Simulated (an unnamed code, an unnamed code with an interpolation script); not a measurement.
# Na2WO4 (Fd-3m): quasiparticle bands by Wannier interpolation

G0W0 gives levels on a mesh alone; what do the bands of Na2WO4 (Fd-3m) look like between the points?

Main program and level: unnamed code; PBEsol, Wannier functions and G0W0, plane waves, PAW.

**1. The structure**

The structure is cubic, space group Fd-3m (No. 227). Conventional cell: a = 9.130 Å, b = 9.130 Å, c = 9.130 Å, α = 90.00°, β = 90.00°, γ = 90.00°. Nearest to Na lie 6 O at 2.40 Å. Nearest to W lie 4 O at 1.78 Å. Nearest to O lie 1 W at 1.78 Å and 3 Na at 2.40 Å. Farther neighbours and most contacts between anions are not listed.

Structure file:

```cif
data_structure
_symmetry_space_group_name_H-M 'P 1'
_symmetry_Int_Tables_number 1
_cell_length_a 6.4557
_cell_length_b 6.4557
_cell_length_c 6.4557
_cell_angle_alpha 60.000
_cell_angle_beta 60.000
_cell_angle_gamma 60.000
_cell_volume 190.25
loop_
_atom_site_label
_atom_site_type_symbol
_atom_site_fract_x
_atom_site_fract_y
_atom_site_fract_z
_atom_site_occupancy
Na1 Na 0.62500 0.62500 0.62500 1
Na2 Na 0.12500 0.62500 0.62500 1
Na3 Na 0.62500 0.62500 0.12500 1
Na4 Na 0.62500 0.12500 0.62500 1
W5 W 0.00000 0.00000 0.00000 1
W6 W 0.25000 0.25000 0.25000 1
O7 O 0.88725 0.88725 0.88725 1
O8 O 0.91174 0.36275 0.36275 1
O9 O 0.88725 0.88725 0.33826 1
O10 O 0.36275 0.91174 0.36275 1
O11 O 0.33826 0.88725 0.88725 1
O12 O 0.36275 0.36275 0.36275 1
O13 O 0.88725 0.33826 0.88725 1
O14 O 0.36275 0.36275 0.91174 1
```

The cell and positions come from the Crystallography Open Database and are kept as given unless a step says otherwise. Spin-orbit coupling is left out unless a step names it.

**2. PBEsol bands**

The cheap functional maps the bands first; the places of the edges decide which points the dearer methods must see.

This step: DFT, PBEsol, plane waves, PAW; PAW set soft_1.

The input, input.yaml:

```yaml
crystal:
  lattice:
    - [0.0, 4.56487, 4.56487]
    - [4.56487, 0.0, 4.56487]
    - [4.56487, 4.56487, 0.0]
  atoms:
    - { symbol: Na, position: [0.625, 0.625, 0.625] }
    - { symbol: Na, position: [0.125, 0.625, 0.625] }
    - { symbol: Na, position: [0.625, 0.625, 0.125] }
    - { symbol: Na, position: [0.625, 0.125, 0.625] }
    - { symbol: W, position: [0.0, 0.0, 0.0] }
    - { symbol: W, position: [0.25, 0.25, 0.25] }
    - { symbol: O, position: [0.887246, 0.887246, 0.887246] }
    - { symbol: O, position: [0.911738, 0.362754, 0.362754] }
    - { symbol: O, position: [0.887246, 0.887246, 0.338262] }
    - { symbol: O, position: [0.362754, 0.911738, 0.362754] }
    - { symbol: O, position: [0.338262, 0.887246, 0.887246] }
    - { symbol: O, position: [0.362754, 0.362754, 0.362754] }
    - { symbol: O, position: [0.887246, 0.338262, 0.887246] }
    - { symbol: O, position: [0.362754, 0.362754, 0.911738] }
kpoints:
  mp_grid: { grid: [4, 4, 4] }
  band_path:
    path:
      - [[0.0, 0.0, 0.0], [0.5, 0.0, 0.5], [0.625, 0.25, 0.625]]
      - [[0.375, 0.375, 0.75], [0.0, 0.0, 0.0], [0.5, 0.5, 0.5], [0.5, 0.25, 0.75], [0.5, 0.0, 0.5]]
    npoints: 10
hamiltonian:
  xc: pbesol
  pseudopotentials: { kind: paw, paw: { folder: soft_1 }, xc_functional: pbe }
scf:
  occupations: { method: fermi_dirac, width: 0.02 }
  n_extra_bands: 101
output:
  eigenvalues: true
  forces: true
  stress: true
  fatbands: true
  write_density: true
  write_potential: true
  elf: true
  volumetric_format: npy
```

On the command line:

```bash
> dft run input.yaml --threads 2 --pin off --max-ram 92160MiB --backend cuda --events-out ev --progress --plain --runs-dir out --devices 1 --max-vram 13GiB
```

Numbers of over 12 decimals in the logs are rounded to 6 here.

The program printed:

```text
scf.n_extra_bands = 101 over 56 filled bands (N_el = 112.0): the run solves 157 bands
GPUs: using 1 of 1 available (devices: 1).
Engine: dft, x86_64-unknown-linux-gnu
Pseudopotentials: kind: paw
Pseudopotential: Na, paw, valence charge 9, recommended cutoff 420 eV (normal), soft_1/Na.paw
Pseudopotential: W, paw, valence charge 14, recommended cutoff 420 eV (normal), soft_1/W.paw
Pseudopotential: O, paw, valence charge 6, recommended cutoff 420 eV (normal), soft_1/O.paw
Functional definition: PBEsol
  exchange = pbesol_x
  correlation = pbesol_c
device memory: the entry about to start is reckoned to put 4.5 GiB on a device that reports 55.1 GiB free (of which the cap on the GPU budget leaves the run 13.0 GiB)
GPU FFT provider: cuFFT
GPU libraries: cuBLAS 13.8.2, cuFFT 12.4.0, cuSOLVER 12.3.4
Crystal: 14 atoms, lattice volume = 190.246 Å³
Basis set: ecut = 420 eV, 3719 PW (Γ), exchange–correlation on 90×90×90 points (8 copies of the dense FFT grid, shifted against one another)
Bands: 157, of which v1, the nominal top of the filled ones, is band 56 counted from 1 (55 counted from 0)
Symmetry: 48 space group operations
Space group: Fd-3m (ITA 227), of the structure as read, at distance tolerance 5.8e-5 Å
k-points: 8 of 64
Non-local potential: Na, projectors of the file, l = 0: 3, l = 1: 2, l = 2: 1
Non-local potential: W, projectors of the file, l = 0: 3, l = 1: 2, l = 2: 2, l = 3: 1
Non-local potential: O, projectors of the file, l = 0: 2, l = 1: 2, l = 2: 1
PAW form: soft (Blöchl's): semilocal exchange-correlation on the pseudo side does not see the compensation charge
PAW frozen core: Na, regenerated for the run's functional, and the local potential with it (the file was generated under x = pbe(κ = 0.804, μ = 0.219515), c = pbe(β = 0.066725))
PAW frozen core: W, regenerated for the run's functional, and the local potential with it (the file was generated under x = pbe(κ = 0.804, μ = 0.219515), c = pbe(β = 0.066725))
PAW frozen core: O, regenerated for the run's functional, and the local potential with it (the file was generated under x = pbe(κ = 0.804, μ = 0.219515), c = pbe(β = 0.066725))
PAW one-centre angular grid: Na, 110 points (default); XC on 64 Gauss nodes
PAW one-centre angular grid: W, 590 points (default); XC on 64 Gauss nodes
PAW one-centre angular grid: O, 110 points (default); XC on 64 Gauss nodes
Initial density: superposition of atomic densities (chi_scale 0.1, normalization cell, long waves kept (reshape's long-wave potential 0.16 eV rms))
Initial wavefunctions: pseudopotential atomic-orbital guess
GPU buffer pool allocated for 91125 grid points (all kernels)
GPU transforms: local potential and band sums: pruned to the plane-wave sphere, on 45×45×45
Functional: x = pbesol(κ = 0.804, μ = 0.123457), c = pbesol(β = 0.046)
SCF iter   1: F=—  HF=-30925.295132 eV  |F-HF|=—  |Δ(HF+E_count)|=         —  Δρ=1.04e-1  dr2=3.34e1  ethr=3.10e-3  ⟨swp⟩=5.9  Hψ=5893  notcnv=0  defer=370
preconditioner: auto → Resta (q_TF=auto, 2.498 Å⁻¹)  ε∞=1.6  [insulator: Δε(μ)=4.744 eV  Ē_g=26.843 eV  σ=0.020 eV  W_gap=1.00  n_scr=58 (ndim 8)  ℏωp=21.5 eV  f_vac=0.000  D(μ)=0.00/eV (n_scr^D=0)  ε∞_Penn≈1.6]
SCF iter   2: F=—  HF=-30916.962329 eV  |F-HF|=—  |Δ(HF+E_count)|=    8.33e0  Δρ=4.49e-2  dr2=6.51e0  ethr=3.10e-3  ⟨swp⟩=2.0  Hψ=1891  notcnv=0  defer=743
SCF iter   3: F=—  HF=-30915.375288 eV  |F-HF|=—  |Δ(HF+E_count)|=    1.59e0  Δρ=7.10e-3  dr2=6.09e-2  ethr=3.10e-3  ⟨swp⟩=2.9  Hψ=954  notcnv=0  defer=743
SCF iter   4: F=—  HF=-30915.382449 eV  |F-HF|=—  |Δ(HF+E_count)|=   7.16e-3  Δρ=1.79e-3  dr2=4.89e-3  ethr=5.44e-5  ⟨swp⟩=2.2  Hψ=1517  notcnv=0  defer=743
SCF iter   5: F=—  HF=-30915.384973 eV  |F-HF|=—  |Δ(HF+E_count)|=   2.52e-3  Δρ=2.98e-4  dr2=1.75e-4  ethr=4.36e-6  ⟨swp⟩=2.0  Hψ=757  notcnv=0  defer=743
SCF iter   6: F=—  HF=-30915.384488 eV  |F-HF|=—  |Δ(HF+E_count)|=   4.85e-4  Δρ=6.07e-5  dr2=1.07e-5  ethr=1.56e-7  ⟨swp⟩=2.0  Hψ=832  notcnv=0  defer=743
SCF iter   7: F=—  HF=-30915.385083 eV  |F-HF|=—  |Δ(HF+E_count)|=   5.95e-4  Δρ=1.09e-5  dr2=1.07e-7  ethr=9.52e-9  ⟨swp⟩=2.0  Hψ=865  notcnv=0  defer=743
SCF iter   8: F=-30915.385083 eV  HF=-30915.385083 eV  |F-HF|=5.82e-10  |Δ(HF+E_count)|=   8.12e-8  Δρ=1.32e-6  dr2=3.10e-9  ethr=8.93e-11  ⟨swp⟩=17.6  Hψ=10900  notcnv=0
SCF 1 converged in 8 iterations: F = -30915.385083 eV  dr2 = 3.10e-9
[...]
device memory: the entry about to start is reckoned to put 3.4 GiB on a device that reports 55.0 GiB free (of which the cap on the GPU budget leaves the run 13.0 GiB)
NSCF: frozen V_eff on 62 k-points
SCF converged after 8 iterations
Free energy (F): -30915.385083 eV
Harris-Foulkes:  -30915.385083 eV  (|F-HF|=5.82e-10)
Internal energy: -30915.385083 eV  (E = F + TS)
E sigma→0 (E₀):  -30915.385083 eV
Fermi energy:    6.697485 eV
--- Per-component energies (eV) ---
  E_band       = -1471.733430
  E_kinetic    = 2631.665458
  E_local      = -10578.366310  (includes V_loc(G=0)·N_el)
  E_nonlocal   = 1493.275554
  E_hartree    = 3707.568454
  E_xc         = -1238.663584
  E_vxc        = -1369.749962  (∫ρ·V_xc dr)
  E_paw        = -19290.690014  (= ΣΔE_a)
  E_vpaw       = -1063.704326  (= ΣTr[D̂ρ^β])
  E_aug_tail   = 0.006821  (compensation charges beyond the density's cutoff)
  E_ewald      = -7641.126257
  E_core_change = 0.944794  (= ΣΔE_core)
  E_smearing   = -0.000000  (= −TS)
  E_closure    = 0.000000  (closes the sum)
  Σ components = -30915.385083   (vs F -30915.385083, Δ=0.00e0)
--- Forces (eV/Å), atoms counted from 1 ---
  atom   1  Na     0.00000000    -0.00000000     0.00000000
  atom   2  Na     0.00000000    -0.00000000    -0.00000000
  atom   3  Na     0.00000000     0.00000000     0.00000000
  atom   4  Na     0.00000000     0.00000000     0.00000000
  atom   5  W      0.00000000     0.00000000     0.00000000
  atom   6  W      0.00000000    -0.00000000     0.00000000
  atom   7  O     -0.13865611    -0.13865611    -0.13865611
  atom   8  O      0.13865611    -0.13865611    -0.13865611
  atom   9  O      0.13865611     0.13865611    -0.13865611
  atom  10  O     -0.13865611     0.13865611    -0.13865611
  atom  11  O     -0.13865611     0.13865611     0.13865611
  atom  12  O      0.13865611     0.13865611     0.13865611
  atom  13  O      0.13865611    -0.13865611     0.13865611
  atom  14  O     -0.13865611    -0.13865611     0.13865611
  max |Σ_I F_I| component: 1.39e-16 eV/Å
--- Stress (GPa, compression-positive) ---
        0.457731      -0.000000       0.000000
       -0.000000       0.457731       0.000000
        0.000000       0.000000       0.457731
  P = ⅓ Tr σ = 0.4577 GPa (4.577 kbar)
--- Band table (eV; the first three rows and the last of 8) ---
  k-point 0: bands = [... 52 lower, 4.0700, 4.1994, 4.1994, 4.1994, 9.1640, 9.5197, 9.5197, 9.6639, ... 97 higher]
  k-point 1: bands = [... 52 lower, 4.0080, 4.1356, 4.1356, 4.1522, 9.5485, 9.5485, 9.7074, 9.7118, ... 97 higher]
  k-point 2: bands = [... 52 lower, 4.0232, 4.0559, 4.0559, 4.0873, 9.5752, 9.5752, 9.7608, 9.7608, ... 97 higher]
  k-point 7: bands = [... 52 lower, 3.9648, 3.9648, 3.9692, 3.9692, 9.5521, 9.5521, 9.7639, 9.7639, ... 97 higher]
```

Wall time 15 s (1 × NVIDIA H100 80GB HBM3 (shared by 6 runs) with 2 threads of AMD EPYC 7R13 (Zen 3), shared host); peak memory 1.1 GiB.

This step gave:

```yaml
pressure: 0.4577 GPa
filled_bands: 56
gap: 4.965 eV
valence_top_at: Γ
conduction_bottom_at: Γ
least_direct_gap: 4.965 eV
```

The gap is direct, at Γ.

Electrostatic potential energy in the ac plane at fractional y = 0.338, with atoms of O within 0.2 Å of it. With pseudopotentials it is smooth inside the atoms' cores, unlike the true potential.

Ten even steps from '_' (-37 eV) to '@' (11 eV), each cell a mean:
```
@@@@@@@@%%::__..**@@@@@@@@@@--..--##
@@@@@@@@@@++____--%%@@@@@@@@==____--
##@@@@@@@@%%==::--%%@@@@@@@@##::__..
##@@@@@@@@@@@@####@@@@@@@@@@@@##==--
@@@@@@@@@@@@@@@@@@@@@@@@@@@@@@@@@@@@
@@@@@@@@@@@@@@@@@@@@@@@@@@@@@@@@@@@@
@@@@@@@@@@@@@@@@@@@@@@@@@@@@@@@@@@@@
@@@@@@@@@@@@@@@@@@@@@@@@@@@@@@@@@@@@
@@@@@@@@@@%%%%@@@@@@@@@@@@@@@@%%%%@@
@@%%%%@@%%==--**@@@@@@@@@@@@##----**
**########::__..**@@@@@@@@@@##::__..
::++----++--____--%%@@@@@@@@@@==____
--==..____----::==%%@@@@@@@@@@%%++::
##**..______++##%%@@@@@@@@@@@@@@@@%%
@@##==______--##@@@@@@@@@@@@@@@@@@@@
@@@@##==....--##%%@@@@@@@@@@@@@@@@@@
@@@@@@##**==++##%%@@@@@@@@@@@@@@@@@@
@@@@@@@@##--::**@@@@@@@@@@@@####@@@@
```
Columns run along a (6.5 Å; values clipped at the 3rd and 97th percentile), rows up along c (6.5 Å). Atoms in or near the plane, at fractional coordinates: O at (0.91, 0.36), O at (0.36, 0.36), O at (0.89, 0.89), O at (0.36, 0.91).

Valence density in the ac plane at fractional y = 0.338, with atoms of O within 0.2 Å of it. It is the smooth field of the valence electrons, not physical close to the nuclei.

Values in e/Å³, 10 rows by 16 columns, each cell a mean:
```
0.3 0.1 0.1 0.3 1.6 5.2 5.7 2.1 0.4 0.1 0.1 0.2 1.2 4.3 5.2 2.0
1.0 0.2 0.1 0.1 0.3 1.4 2.9 2.1 0.6 0.1 0.0 0.1 0.4 2.1 5.0 3.8
0.4 0.2 0.1 0.0 0.0 0.1 0.2 0.3 0.2 0.1 0.0 0.0 0.1 0.2 0.5 0.7
0.1 0.1 0.0 0.1 0.1 0.0 0.0 0.0 0.1 0.0 0.0 0.0 0.1 0.1 0.1 0.1
0.1 0.1 0.1 0.2 0.4 0.5 0.2 0.1 0.0 0.0 0.0 0.1 0.3 0.5 0.4 0.2
0.7 0.3 0.3 0.5 1.8 4.0 3.1 0.9 0.2 0.0 0.0 0.1 0.5 2.2 4.2 2.6
2.4 1.1 1.6 1.7 1.7 3.8 5.6 2.8 0.6 0.1 0.0 0.0 0.2 1.2 4.3 5.4
1.0 1.0 2.7 4.6 3.6 1.6 1.1 1.0 0.4 0.1 0.0 0.0 0.0 0.1 0.4 1.0
0.1 0.2 0.7 2.0 2.7 1.6 0.5 0.2 0.1 0.1 0.0 0.1 0.1 0.1 0.1 0.1
0.1 0.1 0.2 0.5 1.5 2.1 1.2 0.4 0.1 0.0 0.1 0.2 0.5 0.8 0.5 0.2
```
Columns run along a (6.5 Å), rows up along c (6.5 Å). Atoms in or near the plane, at fractional coordinates: O at (0.91, 0.36), O at (0.36, 0.36), O at (0.89, 0.89), O at (0.36, 0.91).

**3. Wannier functions (Na:3s O:2p W:6s W:5d) on 8×8×8**

Localised functions give a small Hamiltonian that interpolates between mesh points at no cost.

This step: maximally localised Wannier functions, PBEsol, plane waves, PAW; PAW set soft_1.

input.yaml, the sections that differ from step 2:

```yaml
kpoints:
  mp_grid: { grid: [4, 4, 4] }
scf:
  occupations: { method: fixed }
  n_extra_bands: 101
output:
  wannier:
    kmesh: [8, 8, 8]
    projections:
      - { species: Na, l: s, shell: 3 }
      - { species: O, l: p, shell: 2 }
      - { species: W, l: s, shell: 6 }
      - { species: W, l: d, shell: 5 }
    minimise: true
    write_hr: true
    seedname: w
    conv_tol: 1.0e-06
    max_iter: 20000
    stability_check: false
    disentanglement:
      window: [0.27, 20.3]
      frozen_window: [0.27, 12.76]
      conv_tol: 1.0e-08
# crystal, hamiltonian: as in step 2
```

The program printed:

```text
[...]
GPUs: using 1 of 1 available (devices: 1).
[...]
GPU FFT provider: cuFFT
GPU libraries: cuBLAS 13.8.2, cuFFT 12.4.0, cuSOLVER 12.3.4
Crystal: 14 atoms, lattice volume = 190.246 Å³
Basis set: ecut = 420 eV, 3719 PW (Γ)
Bands: 157, of which v1, the nominal top of the filled ones, is band 56 counted from 1 (55 counted from 0)
Symmetry: 48 space group operations
[...]
k-points: 8 of 64
[...]
GPU buffer pool allocated for 91125 grid points (all kernels)
[...]
SCF iter   1: F=—  HF=-30925.296766 eV  |F-HF|=—  |Δ(HF+E_count)|=         —  Δρ=1.04e-1  dr2=3.34e1  ethr=3.10e-3  ⟨swp⟩=4.2  Hψ=4399  notcnv=0  defer=752
[...]
SCF iter   9: F=-30915.385220 eV  HF=-30915.385220 eV  |F-HF|=3.20e-9  |Δ(HF+E_count)|=   9.59e-9  Δρ=5.21e-6  dr2=3.37e-8  ethr=8.93e-11  ⟨swp⟩=12.0  Hψ=9587  notcnv=0
SCF 1 converged in 9 iterations: F = -30915.385220 eV  dr2 = 3.37e-8
[...]
NSCF: frozen V_eff on 8 k-points
the band table was solved once the SCF had ended and its energy, with any forces and stress, was formed, with the checks that follow a solve (4182 applications of the Hamiltonian). They found nothing against the state; the energy, forces and stress were not computed again (output.eigenvalues in the input reference)
[...]
the Wannier pass solved 32 of the 512 points of its mesh, and has the states at the others by symmetry: states obtained by the crystal's operations at points that were solved too leave a residual of 4.63e-13 eV (read by the count's bands and the next), within 5.56e-6 eV
SCF converged after 9 iterations
Free energy (F): -30915.385220 eV
[...]
Internal energy: -30915.385220 eV  (E = F + TS)
E sigma→0 (E₀):  -30915.385220 eV
Fermi energy:    4.199372 eV
[...]
--- Band table (eV; the first three rows and the last of 8) ---
  k-point 0: bands = [... 52 lower, 4.0699, 4.1994, 4.1994, 4.1994, 9.1640, 9.5197, 9.5197, 9.6639, ... 97 higher]
  k-point 1: bands = [... 52 lower, 4.0080, 4.1356, 4.1356, 4.1522, 9.5485, 9.5485, 9.7074, 9.7118, ... 97 higher]
  k-point 2: bands = [... 52 lower, 4.0232, 4.0558, 4.0558, 4.0873, 9.5752, 9.5752, 9.7608, 9.7608, ... 97 higher]
  k-point 7: bands = [... 52 lower, 3.9648, 3.9648, 3.9692, 3.9692, 9.5521, 9.5521, 9.7639, 9.7639, ... 97 higher]
Wannier search: line search 1 of at most 20000: gauge-dependent spread (as the search counts it) 9.4010238 Å², largest recent change 1.9e0 Å² against conv_tol 1.0e-6 Å², 0 stops escaped
```

The job ended after 49 s (1 × NVIDIA H100 80GB HBM3 (shared by 6 runs) with 2 threads; peak memory 2.9 GiB; 55 s of CPU time).

Numbers from this step:

```yaml
gauge_invariant_spread: 54.62 Å²
diagonal_spread: 0.02745 Å²
off_diagonal_spread: 6.532 Å²
total_spread: 61.18 Å²
least_projectability: 0.3049
localisation_steps: 82
disentanglement_steps: 512
r_m_s_interpolation_error: 0.001702 eV
r_m_s_error_near_the_gap: 0.002094 eV
```

Near the gap the model misses directly solved bands by 2.1 meV r.m.s. and by 41 meV at most in the window tested. This tests the starting bands, not the corrections carried with them.

Wannier functions, by row:

```csv
function,x (Å),y (Å),z (Å),spread (Å²),nearest atom,distance (Å)
1,5.706,5.706,5.706,4.134,Na1,0
2,5.706,3.424,3.424,4.134,Na2,0
3,3.424,3.424,5.706,4.134,Na3,0
4,3.424,5.706,3.424,4.134,Na4,0
5,8.113,8.113,8.05,0.773,O7,0.053
6,8.05,8.113,8.113,0.773,O7,0.053
7,8.113,8.05,8.113,0.773,O7,0.053
8,3.299,5.831,5.768,0.773,O8,0.053
9,3.362,5.831,5.831,0.773,O8,0.053
10,3.299,5.768,5.831,0.773,O8,0.053
11,5.581,5.581,8.05,0.773,O9,0.053
12,5.644,5.581,8.113,0.773,O9,0.053
13,5.581,5.644,8.113,0.773,O9,0.053
14,5.831,3.299,5.768,0.773,O10,0.053
15,5.768,3.299,5.831,0.773,O10,0.053
16,5.831,3.362,5.831,0.773,O10,0.053
17,8.113,5.581,5.644,0.773,O11,0.053
18,8.05,5.581,5.581,0.773,O11,0.053
19,8.113,5.644,5.581,0.773,O11,0.053
20,3.299,3.299,3.362,0.773,O12,0.053
21,3.362,3.299,3.299,0.773,O12,0.053
22,3.299,3.362,3.299,0.773,O12,0.053
23,5.581,8.113,5.644,0.773,O13,0.053
24,5.644,8.113,5.581,0.773,O13,0.053
25,5.581,8.05,5.581,0.773,O13,0.053
26,5.831,5.831,3.362,0.773,O14,0.053
27,5.768,5.831,3.299,0.773,O14,0.053
28,5.831,5.768,3.299,0.773,O14,0.053
29,0,0,0,5.014,W5,0
30,2.282,2.282,2.282,5.014,W6,0
31,0,0,0,1.162,W5,0
32,0,0,0,1.902,W5,0
33,0,0,0,1.902,W5,0
34,0,0,0,1.162,W5,0
35,0,0,0,1.902,W5,0
36,2.282,2.282,2.282,1.162,W6,0
37,2.282,2.282,2.282,1.902,W6,0
38,2.282,2.282,2.282,1.902,W6,0
39,2.282,2.282,2.282,1.162,W6,0
40,2.282,2.282,2.282,1.902,W6,0
```

Frozen up to 8.56 eV; above it the model need not follow the bands. Electronic bands along the path, in eV, zero at the valence-band top:

```csv
point,band 53,band 54,band 55,band 56,band 57,band 58,band 59,band 60
Γ,-0.13,0.00,0.00,0.00,4.96,5.32,5.32,5.46
halfway,-0.24,-0.10,-0.08,-0.08,5.28,5.42,5.45,5.58
X,-0.29,-0.29,-0.10,-0.10,5.32,5.32,5.64,5.64
halfway,-0.29,-0.28,-0.14,-0.11,5.33,5.33,5.61,5.63
U,-0.29,-0.25,-0.20,-0.13,5.35,5.35,5.53,5.61
jump to K,-0.29,-0.25,-0.20,-0.13,5.35,5.35,5.53,5.61
halfway,-0.21,-0.09,-0.09,-0.09,5.34,5.39,5.50,5.51
Γ,-0.13,0.00,0.00,0.00,4.96,5.32,5.32,5.46
halfway,-0.19,-0.06,-0.06,-0.05,5.35,5.35,5.51,5.51
L,-0.18,-0.14,-0.14,-0.11,5.38,5.38,5.56,5.56
halfway,-0.24,-0.20,-0.19,-0.16,5.36,5.43,5.46,5.58
W,-0.23,-0.23,-0.23,-0.23,5.35,5.35,5.56,5.56
halfway,-0.28,-0.28,-0.15,-0.15,5.33,5.33,5.60,5.60
X,-0.29,-0.29,-0.10,-0.10,5.32,5.32,5.64,5.64
```

The same for Kohn-Sham, solved directly:

```csv
point,band 53,band 54,band 55,band 56,band 57,band 58,band 59,band 60
Γ,-0.13,0.00,0.00,0.00,4.96,5.32,5.32,5.46
X,-0.29,-0.29,-0.10,-0.10,5.32,5.32,5.64,5.64
U,-0.29,-0.25,-0.20,-0.13,5.35,5.35,5.53,5.61
K,-0.29,-0.25,-0.20,-0.13,5.35,5.35,5.53,5.61
Γ,-0.13,0.00,0.00,0.00,4.96,5.32,5.32,5.46
L,-0.18,-0.14,-0.14,-0.11,5.38,5.38,5.56,5.56
W,-0.23,-0.23,-0.23,-0.23,5.35,5.35,5.56,5.56
X,-0.29,-0.29,-0.10,-0.10,5.32,5.32,5.64,5.64
```

[end of part 1 of 2]

[Paths, hosts, dates, memory and timing lines, banners, echoed tables and standing remarks are left out of the program output.]

[Logs are printed without paths, hosts, clocks, repeated set-up lines and the standing remarks that a program may print on its own settings, such as how far it seeks lower states.]

[Runs of the session that timed out or met a known fault of the program may be left out.]

[Hosts, paths, dates, database ids (printed as entryN), source tags and the programs' standing remarks are cut or masked in the printed files.]
